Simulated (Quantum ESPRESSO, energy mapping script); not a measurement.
# MnCl2 monolayer: exchange couplings worked by hand

A handful of total energies of MnCl2 monolayer fix a spin model. One order is withheld as a test.

Calculated with Quantum ESPRESSO 7.5; PBE with U = 4.6 eV on Mn d, ortho-atomic projectors, strain in the plane to area × 1; plane waves, U on orthogonalised atomic orbitals unless named otherwise, collinear spin, no spin–orbit coupling.

### Step 1. The structure

The cell holds 3 atoms: 1 Mn and 2 Cl. Its edges and angles: a = 3.686 Å, b = 3.686 Å, c = 17.912 Å, α = 90.0°, β = 90.0°, γ = 120.0°. It derives from MnCl2. one layer cut from the bulk crystal, unrelaxed, 15 A of vacuum. Vacuum lies along c.

Structure file:

```cif
data_structure
_symmetry_space_group_name_H-M 'P 1'
_symmetry_Int_Tables_number 1
_cell_length_a 3.6860
_cell_length_b 3.6860
_cell_length_c 17.9117
_cell_angle_alpha 90.000
_cell_angle_beta 90.000
_cell_angle_gamma 120.000
_cell_volume 210.75
loop_
_atom_site_label
_atom_site_type_symbol
_atom_site_fract_x
_atom_site_fract_y
_atom_site_fract_z
_atom_site_occupancy
Mn1 Mn 0.00000 0.00000 0.50000 1
Cl2 Cl 0.66667 0.33333 0.58128 1
Cl3 Cl 0.33333 0.66667 0.41872 1
```

The potential files are GBRV's for PBE; pw.x takes the functional from them.

### Step 2. Two of the runs

The parallel order and one order with opposed moments, in one cell and on one mesh:

The input, pw.in:

```
&control
  calculation = 'scf'
  prefix = 'pw'
  outdir = './tmp/'
  pseudo_dir = './pseudo/'
  verbosity = 'low'
/
&system
  ibrav = 0
  nat = 9
  ntyp = 2
  ecutwfc = 45
  ecutrho = 360
  nbnd = 67
  occupations = 'smearing'
  smearing = 'fd'
  degauss = 0.00367493
  nspin = 2
  starting_magnetization(1) = 0.3000
/
&electrons
  conv_thr = 2.2e-08
  electron_maxstep = 120
  mixing_beta = 0.3
  mixing_mode = 'plain'
/
ATOMIC_SPECIES
  Mn 54.9380 Mn.upf
  Cl 35.4500 Cl.upf
CELL_PARAMETERS angstrom
  3.68600021 0.00000000 0.00000000
  -5.52900031 9.57650946 0.00000000
  0.00000000 0.00000000 17.91166700
ATOMIC_POSITIONS crystal
  Mn 0.00000000 0.00000000 0.50000000
  Mn 0.00000000 0.33333333 0.50000000
  Mn 0.00000000 0.66666667 0.50000000
  Cl 0.66666667 0.11111111 0.58127800
  Cl 0.66666667 0.44444444 0.58127800
  Cl 0.66666667 0.77777778 0.58127800
  Cl 0.33333333 0.22222222 0.41872200
  Cl 0.33333333 0.55555556 0.41872200
  Cl 0.33333333 0.88888889 0.41872200
K_POINTS automatic
  9 3 1 0 0 0
HUBBARD {ortho-atomic}
U Mn-3d 4.6
```

Run with:

```
$ OMP_NUM_THREADS=1 mpirun -n 4 pw.x -nk 4 -in pw.in > pw.out
```

Log:

```text
Program PWSCF v.7.5 starts
[...]
unit-cell volume          =    4266.7304 (a.u.)^3
     number of atoms/cell      =            9
[...]
number of electrons       =        87.00
     number of Kohn-Sham states=           67
     kinetic-energy cutoff     =      45.0000  Ry
     charge density cutoff     =     360.0000  Ry
     scf convergence threshold =      2.2E-08
[...]
xc contribution           =    -136.92676779 Ry
     ewald contribution        =     835.46092720 Ry
     Hubbard energy            =       0.10551629 Ry
     total magnetization       =    15.00 Bohr mag/cell
     absolute magnetization    =    15.00 Bohr mag/cell
     convergence has been achieved in  11 iterations
=------------------------------------------------------------------------------=
   JOB DONE.
=------------------------------------------------------------------------------=
[key lines of the parts left out:]
!    total energy              =    -833.96276805 Ry
the Fermi energy is    -1.6136 ev
```

The job ended after 5 min (4 MPI ranks of Arm Neoverse V1, shared host; peak memory 3.5 GiB; 20 min of CPU time).

Edit pw.in of step 2 so:

```diff
@@ -10,6 +10,6 @@
   nat = 9
-  ntyp = 2
+  ntyp = 3
   ecutwfc = 45
   ecutrho = 360
-  nbnd = 67
+  nbnd = 62
   occupations = 'smearing'
@@ -19,2 +19,3 @@
   starting_magnetization(1) = 0.3000
+  starting_magnetization(2) = -0.3000
 /
@@ -27,3 +28,4 @@
 ATOMIC_SPECIES
-  Mn 54.9380 Mn.upf
+  Mn1 54.9380 Mn.upf
+  Mn2 54.9380 Mn.upf
   Cl 35.4500 Cl.upf
@@ -34,5 +36,5 @@
 ATOMIC_POSITIONS crystal
-  Mn 0.00000000 0.00000000 0.50000000
-  Mn 0.00000000 0.33333333 0.50000000
-  Mn 0.00000000 0.66666667 0.50000000
+  Mn1 0.00000000 0.00000000 0.50000000
+  Mn1 0.00000000 0.33333333 0.50000000
+  Mn2 0.00000000 0.66666667 0.50000000
   Cl 0.66666667 0.11111111 0.58127800
@@ -46,2 +48,3 @@
 HUBBARD {ortho-atomic}
-U Mn-3d 4.6
+U Mn1-3d 4.6
+U Mn2-3d 4.6
```

Log:

```text
[banner, memory and clock lines left out]
Program PWSCF v.7.5 starts
[...]
unit-cell volume          =    4266.7304 (a.u.)^3
     number of atoms/cell      =            9
[...]
number of electrons       =        87.00
     number of Kohn-Sham states=           62
     kinetic-energy cutoff     =      45.0000  Ry
     charge density cutoff     =     360.0000  Ry
[...]
The total energy is F=E-TS. E is the sum of the following terms:
     one-electron contribution =   -3066.19012148 Ry
     hartree contribution      =    1533.58370874 Ry
     xc contribution           =    -136.92378303 Ry
     ewald contribution        =     835.46092720 Ry
     Hubbard energy            =       0.10613438 Ry
     total magnetization       =     5.00 Bohr mag/cell
     absolute magnetization    =    14.82 Bohr mag/cell
     convergence has been achieved in  11 iterations
[key lines of the parts left out:]
!    total energy              =    -833.96313420 Ry
the Fermi energy is    -2.3184 ev
```

Run time: 4.6 min. Hardware: 4 MPI ranks; peak memory 3.6 GiB.

At zero occupation width the energies are -11346.64150 and -11346.64648 eV for 3 Mn atoms, so ΔE = 1000 × (-11346.64648 − (-11346.64150)) / 3 = -1.66 meV a magnetic atom.

### Step 3. The orders used, and who is opposed

Each order is measured in this way from the parallel run of its own cell. n counts, for a mean magnetic atom, the neighbours of each shell whose moment is opposed.

| order | ΔE (meV) | n at 3.69 Å (of 6) | n at 6.38 Å (of 6) |
| --- | --- | --- | --- |
| compensated +− in cell A | ? | 4 | 4 |
| uncompensated ++− in cell B | -1.66 | 2.67 | 4 |
| uncompensated ++− in cell C | -2.34 | 4 | 0 |

Wanted: the couplings, and ΔE of the order “compensated +− in cell A”.

### Step 4. The equations

With E = −Σ J e·e over ordered pairs of unit vectors, an atom's energy is −Σ J (z − 2n), since each opposed neighbour turns +1 into −1. Against the parallel order, ΔE = 2 Σ n J:

- 5.34 J₁ + 8 J₂ = -1.66
- 8 J₁ = -2.34

Cramer's rule: the determinant of the left side is D = -64.00; with the column of each J replaced by the energies it is D₁ = 18.72 and D₂ = 0.7844. So J₁ = -0.292 meV and J₂ = -0.0123 meV.

### Step 5. The order left out

ΔE = 8 × (-0.292) + 8 × (-0.0123) = -2.44 meV.

### Step 6. Summary of results

```json
{
  "J₁, Mn–Mn at 3.69 Å": "-0.292 meV",
  "J₂, Mn–Mn at 6.38 Å": "-0.0123 meV",
  "ΔE predicted for the withheld order": "-2.44 meV",
  "ΔE of the withheld run": "-2.05 meV"
}
```

**Reading.** The hand solution predicts -2.44 meV and the withheld run gave -2.05 meV, a miss of 0.39 meV on a scale of 2.34 meV. Farther shells, terms beyond the Heisenberg form or the mesh can cause that. A least-squares fit to all 3 orders gives -0.285 and 0.00560 meV. This set was picked because its moments stay put and its equations are well conditioned; many sets are less well behaved. Shells left out of the hand model add to these values wherever the orders used reverse them, so each J is partly a sum. A fit with one more shell, at 7.37 Å, gives -0.24, -0.012 and -0.049 meV and 6.22 K in mean field.

[Logs and program files are shortened in this print: banners, set-up blocks, solver, clock and traceback lines can be left out without a mark of their own.]

[Logs are printed without paths, hosts, clocks, repeated set-up lines and the standing remarks that a program may print on its own settings, such as how far it seeks lower states.]

[Hosts, paths, dates, database ids (printed as entryN), source tags and the programs' standing remarks are cut or masked in the printed files.]

[Where a cell is said to come from a database of computed structures, the database is the Materials Project.]
